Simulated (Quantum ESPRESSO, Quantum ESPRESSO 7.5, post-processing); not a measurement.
## 1T-TaSe2, 1 layer: cutoff convergence

Aim: how far one choice must go before the vacuum level and the energy of 1T-TaSe2, 1 layer stand still, and what it costs.

Program: Quantum ESPRESSO 7.5. Level of theory: plane-wave DFT, PBE, SG15 norm-conserving pseudopotentials. Results are calculated unless marked as measured.

Most raw output is cut from this account.

### 1. The structure

The cell holds 3 atoms: 2 Se and 1 Ta. Its edges and angles: a = 3.470 Å, b = 3.470 Å, c = 20.768 Å, α = 90.0°, β = 90.0°, γ = 120.0°. It derives from TaSe2. Vacuum lies along c.

Coordinates:

```cif
data_structure
_symmetry_space_group_name_H-M 'P 1'
_symmetry_Int_Tables_number 1
_cell_length_a 3.4700
_cell_length_b 3.4700
_cell_length_c 20.7677
_cell_angle_alpha 90.000
_cell_angle_beta 90.000
_cell_angle_gamma 120.000
_cell_volume 216.56
loop_
_atom_site_label
_atom_site_type_symbol
_atom_site_fract_x
_atom_site_fract_y
_atom_site_fract_z
_atom_site_occupancy
Se1 Se 0.66667 0.33333 0.90929 1
Ta2 Ta 0.00000 0.00000 0.00000 1
Se3 Se 0.33333 0.66667 0.09071 1
```

### 2. SCF with pw.x: ecutwfc 90 Ry, ecutrho 360 Ry

The first run is the reference of the series.

Input file c0.in:

```
&control
  prefix = 'c0'
  outdir = './out'
  pseudo_dir = './pseudo'
  calculation = 'scf'
  tprnfor = .true.
/
&system
  ibrav = 0
  nat = 3
  ntyp = 2
  ecutwfc = 90
  ecutrho = 360
  occupations = 'smearing'
  smearing = 'fd'
  degauss = 0.004
  assume_isolated = 'esm'
  esm_bc = 'bc1'
  nspin = 2
  starting_magnetization(2) = 0.17
/
&electrons
  conv_thr = 1e-07
  mixing_beta = 0.4
  electron_maxstep = 120
  mixing_mode = 'local-TF'
/
ATOMIC_SPECIES
  Se  78.9710  Se_ONCV_PBE-1.2.upf
  Ta  180.9479  Ta_ONCV_PBE-1.2.upf
CELL_PARAMETERS angstrom
  3.47000000000000 0.00000000000000 0.00000000000000
  -1.73500000000000 3.00510815113200 0.00000000000000
  0.00000000000000 0.00000000000000 20.76768717738969
ATOMIC_POSITIONS crystal
  Se  0.666666666667 0.333333333333 -0.090710321886
  Ta  0.000000000000 0.000000000000 0.000000000000
  Se  0.333333333333 0.666666666667 0.090710321886
K_POINTS automatic
  12 12 1 0 0 0
```

On the command line:

```sh
$ OMP_NUM_THREADS=1 mpirun -n 4 pw.x -nk 4 -in c0.in > c0.out
```

Wall time 7.4 min (4 MPI ranks of Arm Neoverse V1, shared host); peak memory 1.3 GiB.

This step gave:

| Property | Result |
| --- | --- |
| free energy | -7273.7980 eV |
| energy at zero smearing | -7273.7860 eV |
| Fermi energy | -4.859 eV |
| vacuum line at the lower end of the cell, over the Fermi level | 4.859 eV |
| vacuum line at the upper end of the cell, over the Fermi level | 4.859 eV |

Electrostatic potential energy of an electron; zero at the Fermi level. Table of potential energy, planar mean by z:

| z (Å) | potential energy, planar mean (eV) |
| --- | --- |
| -10.0 | 4.86 |
| -9.5 | 4.86 |
| -9.0 | 4.86 |
| -8.5 | 4.86 |
| -8.0 | 4.86 |
| -7.5 | 4.86 |
| -7.0 | 4.86 |
| -6.5 | 4.86 |
| -6.0 | 4.86 |
| -5.5 | 4.86 |
| -5.0 | 4.85 |
| -4.5 | 4.84 |
| -4.0 | 4.77 |
| -3.5 | 4.48 |
| -3.0 | 3.17 |
| -2.5 | -2.55 |
| -2.0 | -14.8 |
| -1.5 | -9.30 |
| -1.0 | -2.80 |
| -0.5 | -9.17 |
| 0.0 | -18.1 |
| 0.5 | -9.17 |
| 1.0 | -2.80 |
| 1.5 | -9.30 |
| 2.0 | -14.8 |
| 2.5 | -2.55 |
| 3.0 | 3.17 |
| 3.5 | 4.48 |
| 4.0 | 4.77 |
| 4.5 | 4.84 |
| 5.0 | 4.85 |
| 5.5 | 4.86 |
| 6.0 | 4.86 |
| 6.5 | 4.86 |
| 7.0 | 4.86 |
| 7.5 | 4.86 |
| 8.0 | 4.86 |
| 8.5 | 4.86 |
| 9.0 | 4.86 |
| 9.5 | 4.86 |
| 10.0 | 4.86 |

The program's own clock; routines nest. Time by routine:

| routine | wall time (s) | calls |
| --- | --- | --- |
| PWSCF | 443.1 | 1 |
| electrons | 438.6 | 1 |
| c_bands | 377.3 | 25 |
| cegterg | 332.9 | 273 |
| h_psi | 269.6 | 2606 |
| fftw | 227.2 | 69446 |
| vloc_psi | 226.6 | 2606 |
| mix_rho | 26.59 | 25 |
| sum_band | 25.64 | 25 |
| add_vuspsi | 21.58 | 2606 |
| calbec | 21.1 | 2646 |
| h_psi:calbec | 20.55 | 2606 |
| ffts | 16.57 | 2740 |
| v_of_rho | 8.33 | 26 |

The vacuum levels are read from the outermost 0.7 Å of the cell on either side.

The run needed 25 iterations to bring the estimated error under 1e-07 Ry; the largest force on any atom, held or free, is 2.25 eV/Å, so this geometry is far from relaxed and its levels are not those of the real material. The starting moments died out.

Inside the slab this potential holds the local part of the pseudopotentials, which can be repulsive at the nuclei; only its value in the vacuum has a meaning of its own.

### 3. Self-consistent run: ecutwfc 75 Ry, ecutrho 300 Ry

c1.in, as its differences from the input of step 2:

```diff
@@ -1,3 +1,3 @@
 &control
-  prefix = 'c0'
+  prefix = 'c1'
   outdir = './out'
@@ -11,4 +11,4 @@
   ntyp = 2
-  ecutwfc = 90
-  ecutrho = 360
+  ecutwfc = 75
+  ecutrho = 300
   occupations = 'smearing'
```

On the command line:

```sh
$ OMP_NUM_THREADS=1 mpirun -n 4 pw.x -nk 4 -in c1.in > c1.out
```

It took 5.1 min on 4 MPI ranks; peak memory 1.1 GiB.

Read from the output:

| Item | Value |
| --- | --- |
| energy at zero smearing | -7273.7859 eV |
| Fermi energy | -4.862 eV |
| site moments | 1.00e-4, -0.0014, 1.00e-4 μB |
| vacuum line at the lower end of the cell, over the Fermi level | 4.862 eV |
| vacuum line at the upper end of the cell, over the Fermi level | 4.862 eV |

The program's own clock; routines nest. Time by routine:

| routine | wall time (s) | calls |
| --- | --- | --- |
| PWSCF | 308 | 1 |
| electrons | 304.6 | 1 |
| c_bands | 258 | 22 |
| cegterg | 231.1 | 241 |
| h_psi | 191.4 | 2241 |
| fftw | 166.4 | 59296 |
| vloc_psi | 164.1 | 2241 |
| mix_rho | 20.33 | 22 |
| sum_band | 19.15 | 22 |
| add_vuspsi | 13.7 | 2241 |
| calbec | 13.57 | 2281 |
| ffts | 13.44 | 2549 |
| h_psi:calbec | 13.15 | 2241 |
| v_of_rho | 6.58 | 23 |

Counted from each run's own zero (the Fermi level), the vacuum level differs from the first run's by +3 meV.

### 4. Self-consistent run: ecutwfc 60 Ry, ecutrho 240 Ry

c2.in, as its differences from the input of step 3:

```diff
@@ -1,3 +1,3 @@
 &control
-  prefix = 'c1'
+  prefix = 'c2'
   outdir = './out'
@@ -11,4 +11,4 @@
   ntyp = 2
-  ecutwfc = 75
-  ecutrho = 300
+  ecutwfc = 60
+  ecutrho = 240
   occupations = 'smearing'
```

On the command line:

```sh
$ OMP_NUM_THREADS=1 mpirun -n 4 pw.x -nk 4 -in c2.in > c2.out
```

Elapsed: 3.6 min, on 4 MPI ranks; peak memory 0.73 GiB; 14 min of CPU time.

Numbers from this step:

```
free energy                                                    : -7273.7979 eV
energy at zero smearing                                        : -7273.7858 eV
site moments                                                   : 0, 7.00e-4, 0 μB
vacuum line at the upper end of the cell, over the Fermi level : 4.863 eV
```

The program's own clock; routines nest. Time by routine:

| routine | wall time (s) | calls |
| --- | --- | --- |
| PWSCF | 215.9 | 1 |
| electrons | 213.4 | 1 |
| c_bands | 182.6 | 22 |
| cegterg | 162.7 | 235 |
| h_psi | 134.5 | 2250 |
| fftw | 117.2 | 58418 |
| vloc_psi | 115.4 | 2250 |
| sum_band | 13.47 | 22 |
| mix_rho | 12.3 | 22 |
| add_vuspsi | 9.57 | 2250 |
| calbec | 9.47 | 2290 |
| h_psi:calbec | 9.18 | 2250 |
| ffts | 8.03 | 2249 |
| v_of_rho | 4.63 | 23 |

Counted from each run's own zero (the Fermi level), the vacuum level differs from the first run's by +3 meV.

### 5. Self-consistent run: ecutwfc 51 Ry, ecutrho 204 Ry

c3.in, as its differences from the input of step 4:

```diff
@@ -1,3 +1,3 @@
 &control
-  prefix = 'c2'
+  prefix = 'c3'
   outdir = './out'
@@ -11,4 +11,4 @@
   ntyp = 2
-  ecutwfc = 60
-  ecutrho = 240
+  ecutwfc = 51
+  ecutrho = 204
   occupations = 'smearing'
```

On the command line:

```sh
$ OMP_NUM_THREADS=1 mpirun -n 4 pw.x -nk 4 -in c3.in > c3.out
```

Wall time 2.8 min (4 MPI ranks); peak memory 0.59 GiB.

Read from the output:

| Quantity | Value |
| --- | --- |
| free energy | -7273.7975 eV |
| energy at zero smearing | -7273.7854 eV |
| site moments | 1.00e-4, 7.00e-4, 1.00e-4 μB |
| vacuum line at the upper end of the cell, over the Fermi level | 4.862 eV |

The program's own clock; routines nest. Time by routine:

| routine | wall time (s) | calls |
| --- | --- | --- |
| PWSCF | 169 | 1 |
| electrons | 167.2 | 1 |
| c_bands | 138 | 31 |
| cegterg | 122.4 | 320 |
| h_psi | 99.04 | 2294 |
| fftw | 85.95 | 65176 |
| vloc_psi | 82.44 | 2294 |
| sum_band | 12.64 | 31 |
| mix_rho | 12.18 | 31 |
| add_vuspsi | 8.3 | 2294 |
| calbec | 8.25 | 2334 |
| h_psi:calbec | 8 | 2294 |
| ffts | 7.15 | 3434 |
| v_of_rho | 3.92 | 32 |

Counted from each run's own zero (the Fermi level), the vacuum level differs from the first run's by +3 meV.

### 6. SCF with pw.x: ecutwfc 42 Ry, ecutrho 168 Ry

c4.in, as its differences from the input of step 5:

```diff
@@ -1,3 +1,3 @@
 &control
-  prefix = 'c3'
+  prefix = 'c4'
   outdir = './out'
@@ -11,4 +11,4 @@
   ntyp = 2
-  ecutwfc = 51
-  ecutrho = 204
+  ecutwfc = 42
+  ecutrho = 168
   occupations = 'smearing'
```

On the command line:

```sh
$ OMP_NUM_THREADS=1 mpirun -n 4 pw.x -nk 4 -in c4.in > c4.out
```

Run time: 1.8 min. Hardware: 4 MPI ranks; peak memory 0.48 GiB.

Read from the output:

- free energy: -7273.6716 eV
- energy at zero smearing: -7273.6595 eV
- Fermi energy: -4.861 eV
- site moments: 1.00e-4, -0.0019, 1.00e-4 μB
- vacuum line at the lower end of the cell, over the Fermi level: 4.861 eV
- vacuum line at the upper end of the cell, over the Fermi level: 4.861 eV

The program's own clock; routines nest. Time by routine:

| routine | wall time (s) | calls |
| --- | --- | --- |
| PWSCF | 108.5 | 1 |
| electrons | 107 | 1 |
| c_bands | 92.02 | 19 |
| cegterg | 82.17 | 200 |
| h_psi | 67.28 | 1942 |
| fftw | 59.32 | 49218 |
| vloc_psi | 57.43 | 1942 |
| sum_band | 6.7 | 19 |
| mix_rho | 6.18 | 19 |
| add_vuspsi | 4.94 | 1942 |
| calbec | 4.89 | 1982 |
| h_psi:calbec | 4.71 | 1942 |
| ffts | 4.06 | 1948 |
| v_of_rho | 1.97 | 20 |

Counted from each run's own zero (the Fermi level), the vacuum level differs from the first run's by +2 meV.

### 7. Ground state: ecutwfc 33 Ry, ecutrho 132 Ry

c5.in, as its differences from the input of step 6:

```diff
@@ -1,3 +1,3 @@
 &control
-  prefix = 'c4'
+  prefix = 'c5'
   outdir = './out'
@@ -11,4 +11,4 @@
   ntyp = 2
-  ecutwfc = 42
-  ecutrho = 168
+  ecutwfc = 33
+  ecutrho = 132
   occupations = 'smearing'
```

On the command line:

```sh
$ OMP_NUM_THREADS=1 mpirun -n 4 pw.x -nk 4 -in c5.in > c5.out
```

It took 62 s on 4 MPI ranks; peak memory 0.39 GiB.

This step gave:

| Item | Value |
| --- | --- |
| free energy | -7266.9140 eV |
| energy at zero smearing | -7266.9020 eV |
| Fermi energy | -4.911 eV |
| vacuum line at the lower end of the cell, over the Fermi level | 4.911 eV |
| vacuum line at the upper end of the cell, over the Fermi level | 4.911 eV |

The program's own clock; routines nest. Time by routine:

| routine | wall time (s) | calls |
| --- | --- | --- |
| PWSCF | 61.96 | 1 |
| electrons | 60.97 | 1 |
| c_bands | 51.95 | 19 |
| cegterg | 45.62 | 200 |
| h_psi | 35.92 | 1705 |
| fftw | 30.11 | 46036 |
| vloc_psi | 29.57 | 1705 |
| mix_rho | 3.86 | 19 |
| sum_band | 3.78 | 19 |
| calbec | 3.17 | 1745 |
| add_vuspsi | 3.16 | 1705 |
| h_psi:calbec | 3.06 | 1705 |
| ffts | 2.28 | 2070 |
| v_of_rho | 1.29 | 20 |

Counted from each run's own zero (the Fermi level), the vacuum level differs from the first run's by +52 meV.

### 8. Self-consistent run: ecutwfc 27 Ry, ecutrho 108 Ry

c6.in, as its differences from the input of step 7:

```diff
@@ -1,3 +1,3 @@
 &control
-  prefix = 'c5'
+  prefix = 'c6'
   outdir = './out'
@@ -11,4 +11,4 @@
   ntyp = 2
-  ecutwfc = 33
-  ecutrho = 132
+  ecutwfc = 27
+  ecutrho = 108
   occupations = 'smearing'
```

On the command line:

```sh
$ OMP_NUM_THREADS=1 mpirun -n 4 pw.x -nk 4 -in c6.in > c6.out
```

Wall time 54 s (4 MPI ranks); peak memory 0.33 GiB; 3.6 min of CPU time.

Numbers from this step:

* free energy: -7230.7337 eV
* energy at zero smearing: -7230.7221 eV
* Fermi energy: -5.151 eV
* site moments: -1.00e-4, 5.00e-4, -1.00e-4 μB
* vacuum line at the lower end of the cell, over the Fermi level: 5.151 eV
* vacuum line at the upper end of the cell, over the Fermi level: 5.151 eV

The program's own clock; routines nest. Time by routine:

| routine | wall time (s) | calls |
| --- | --- | --- |
| PWSCF | 53.61 | 1 |
| electrons | 52.78 | 1 |
| c_bands | 44.39 | 21 |
| cegterg | 39.79 | 220 |
| h_psi | 32.67 | 1564 |
| fftw | 28.83 | 47410 |
| vloc_psi | 28.02 | 1564 |
| sum_band | 3.77 | 21 |
| mix_rho | 3.16 | 21 |
| calbec | 2.34 | 1604 |
| add_vuspsi | 2.31 | 1564 |
| h_psi:calbec | 2.25 | 1564 |
| ffts | 2.12 | 1820 |
| v_of_rho | 1.36 | 22 |

Counted from each run's own zero (the Fermi level), the vacuum level differs from the first run's by +292 meV.

### 9. The series side by side

All levels:

| level | vacuum level over the Fermi level (eV) | its change from the first (meV) | energy from the first (meV an atom) | SCF iterations | wall time (s) | peak memory (GiB) | CPU time (s) |
| --- | --- | --- | --- | --- | --- | --- | --- |
| ecutwfc 90 Ry, ecutrho 360 Ry | 4.859 | 0 | 0 | 25 | 443.7 | 1.31 | 1774 |
| ecutwfc 75 Ry, ecutrho 300 Ry | 4.862 | 2.7 | 0.01982 | 22 | 308.5 | 1.08 | 1234 |
| ecutwfc 60 Ry, ecutrho 240 Ry | 4.863 | 3.402 | 0.0437 | 22 | 216.4 | 0.73 | 865.3 |
| ecutwfc 51 Ry, ecutrho 204 Ry | 4.862 | 2.998 | 0.1866 | 31 | 169.6 | 0.59 | 678 |
| ecutwfc 42 Ry, ecutrho 168 Ry | 4.861 | 2.172 | 42.14 | 19 | 109.1 | 0.48 | 435.9 |
| ecutwfc 33 Ry, ecutrho 132 Ry | 4.911 | 52.02 | 2295 | 19 | 62.5 | 0.39 | 249.6 |
| ecutwfc 27 Ry, ecutrho 108 Ry | 5.151 | 291.6 | 14355 | 21 | 54.14 | 0.33 | 216.3 |

### 10. Summary of results

```yaml
vacuum_level_over_the_fermi_level_ecutwfc_90_ry_ecutrho_360_ry: 4.859 eV
cheapest_step_of_the_main_series_that_with_all_steps_before_it_keeps_the_vacuum_level_within_20_mev_of_the_first: ecutwfc 42 Ry, ecutrho 168 Ry: +2 meV, 7.3 min of CPU time against 30 min
setting_with_the_largest_shift_of_the_level: ecutwfc 27 Ry, ecutrho 108 Ry: +292 meV
```

In words: The cheapest step of the main series that, with all steps before it, keeps the vacuum level within 20 meV of the first is ecutwfc 42 Ry, ecutrho 168 Ry: +2 meV, 7.3 min of CPU time against 30 min. Over the series the energy moves by up to 14355 meV an atom and the vacuum level by up to 292 meV. The times come from a shared host and are rough. Peak memory is sampled during the run and can miss the peak. The geometry is as built, not relaxed.

[Logs are printed without paths, hosts, clocks, repeated set-up lines and the standing remarks that a program may print on its own settings, such as how far it seeks lower states.]

[Hosts, paths, dates, database ids (printed as entryN), source tags and the programs' standing remarks are cut or masked in the printed files.]

[Maps of the electrostatic potential energy from the unnamed code leave out the sawtooth potential of an applied field or a dipole correction, so their vacuum need not be flat; planar profiles and work functions include it.]
